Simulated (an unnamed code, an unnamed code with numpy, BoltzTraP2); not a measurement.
# Strain and the band edges of MgH2 (invented, CdI2 type), part 2 of 2

What does a small strain do to the gap and valleys of MgH2 (invented, CdI2 type)? The cell was relaxed beforehand at this level; its volume lies 23.3 % under that of the starting entry.

unnamed code; DFT LDA, scalar-relativistic, plane waves, PAW.

So far. Step 5 (Strained cell: uniform, -0.5 %): The pressure is 0.57 GPa.

## (9) Strained cell: along z, -0.5 % (continued)

From the run's Fermi level; bands 1 to 6 are filled. Levels at the listed points:

```
     k1       k2       k3  band 4 (eV)  band 5 (eV)  band 6 (eV)  band 7 (eV)  band 8 (eV)  band 9 (eV)
-0.4459   0.4459   0.3867       -42.31       -4.411       -2.845        1.675        3.445        9.785
      0  -0.4459   0.3867       -42.31       -4.411       -2.845        1.675        3.445        9.785
-0.4459        0  -0.3867       -42.31       -4.411       -2.845        1.675        3.445        9.785
 0.3333   0.3333        0       -42.34       -3.324       -3.324        2.263        5.835        5.835
-0.3692   0.1853        0       -42.31       -6.553       -1.791        4.729        4.754        6.454
 -0.184  -0.1853        0       -42.31       -6.553       -1.791        4.729        4.754        6.454
-0.3692    0.184        0       -42.31       -6.553       -1.791        4.729        4.754        6.454
 -0.184   0.3692        0       -42.31       -6.553       -1.791        4.729        4.754        6.454
-0.1853   -0.184        0       -42.31       -6.553       -1.791        4.729        4.754        6.454
 0.1853  -0.3692        0       -42.31       -6.553       -1.791        4.729        4.754        6.454
```

## (10) Deformation potentials

Levels of different cells share no zero. Differences between bands need none; single edges are taken against the potential at the nuclei and a deep semicore band.

This step: DFT LDA, scalar-relativistic, plane waves, PAW (unnamed code with numpy post-processing).

This step gave:

```yaml
conduction_volume_potential: 1.337 eV, from the deepest semicore band
valence_volume_potential: 1.52 eV, from the deepest semicore band
longitudinal_constants: 121.6, 121.6, 17.5 GPa, along x, y and z of the run's Cartesian frame, ions relaxed
modulus_for_uniform_scaling_voigt: 36.1 GPa
bulk_modulus: 14.7 GPa
volume_deformation_potential_of_the_gap: -0.182 eV, dE_gap/dlnV
pressure_coefficient_of_the_gap: -253.4 meV/GPa
```

Central differences at +-0.005; hydro per unit volume strain; mean over a degenerate set; potential at the nuclei: smooth potential under a Gaussian of 0.2 Å, mean over atoms; neither reference gives absolute potentials. Deformation, by row:

```
strain        band           point  kx (Å⁻¹)  ky (Å⁻¹)  kz (Å⁻¹)  dE/d(strain), from the electrostatic potential at the nuclei (eV)  the same from the deepest semicore band (eV)  lowest branch less the mean (eV)  highest branch less the mean (eV)
 hydro  conduction  (0,0.45,-0.39)    -0.944     0.545      0.58                                                             -0.074                                         1.337                                 -                                  -
 hydro  conduction               K    -1.412         0         0                                                             -2.746                                        -1.335                                 -                                  -
 hydro     valence        Γ-K 0.55    -0.782     0.002         0                                                              0.109                                          1.52                                 -                                  -
    xx  conduction  (0,0.45,-0.39)    -0.944     0.545      0.58                                                             -3.533                                        -1.466                                 -                                  -
    xx  conduction  (0,0.45,-0.39)         0     -1.09      0.58                                                              4.231                                         6.299                                 -                                  -
    xx  conduction               K    -1.412         0         0                                                             -6.183                                        -4.116                                 -                                  -
    xx     valence        Γ-K 0.55    -0.782     0.002         0                                                              0.811                                         2.879                                 -                                  -
    xx     valence        Γ-K 0.55     -0.39    -0.678         0                                                              2.464                                         4.532                                 -                                  -
    xx     valence        Γ-K 0.55    -0.392    -0.676         0                                                              2.442                                         4.509                                 -                                  -
    zz  conduction  (0,0.45,-0.39)    -0.944     0.545      0.58                                                              1.668                                         1.766                                 -                                  -
    zz  conduction               K    -1.412         0         0                                                              4.127                                         4.225                                 -                                  -
    zz     valence        Γ-K 0.55    -0.782     0.002         0                                                             -3.481                                        -3.383                                 -                                  -
```

One per cent more volume, by uniform scaling, moves the gap of 3.49 eV by -2 meV.

## (11) What came out

```
conduction volume potential             : 1.337 eV, from the deepest semicore band
valence volume potential                : 1.52 eV, from the deepest semicore band
longitudinal constants                  : 121.6, 121.6, 17.5 GPa, along x, y and z of the run's Cartesian frame, ions relaxed
modulus for uniform scaling (Voigt)     : 36.1 GPa
bulk modulus                            : 14.7 GPa
volume deformation potential of the gap : -0.182 eV, dE_gap/dlnV
pressure coefficient of the gap         : -253.4 meV/GPa
```

The gap changes by -0.18 eV per unit of uniform volume strain, and by -253 meV per GPa of hydrostatic pressure. The gap hardly moves with uniform scaling of the cell. Pressure strains the axes unevenly, the soft one most, so the pressure coefficient follows from the strain along each axis and is not the volume potential over the bulk modulus. Differences between bands need no reference. Shifts of a single edge depend on the reference, and neither one used here is absolute. The structure was built on a prototype and is not known to exist; its stability against other structures was not tested. Below cubic symmetry pressure strains the axes unequally, so the pressure coefficient is built from the potentials along the axes and differs from −a/B.

Measured cost: 1.7 s on 2 threads of Arm Neoverse V2, shared host (unnamed code, relaxation of atoms and states at listed k-points, LDA, MgH2, 3 atoms, k-mesh 9×9×4, cutoff 420 eV).

[Launcher and loader lines and one remark on files are left out of these logs.]

[Logs are printed without paths, hosts, clocks, repeated set-up lines and the standing remarks that a program may print on its own settings, such as how far it seeks lower states.]

[Hosts, paths, dates, database ids (printed as entryN), source tags and the programs' standing remarks are cut or masked in the printed files.]
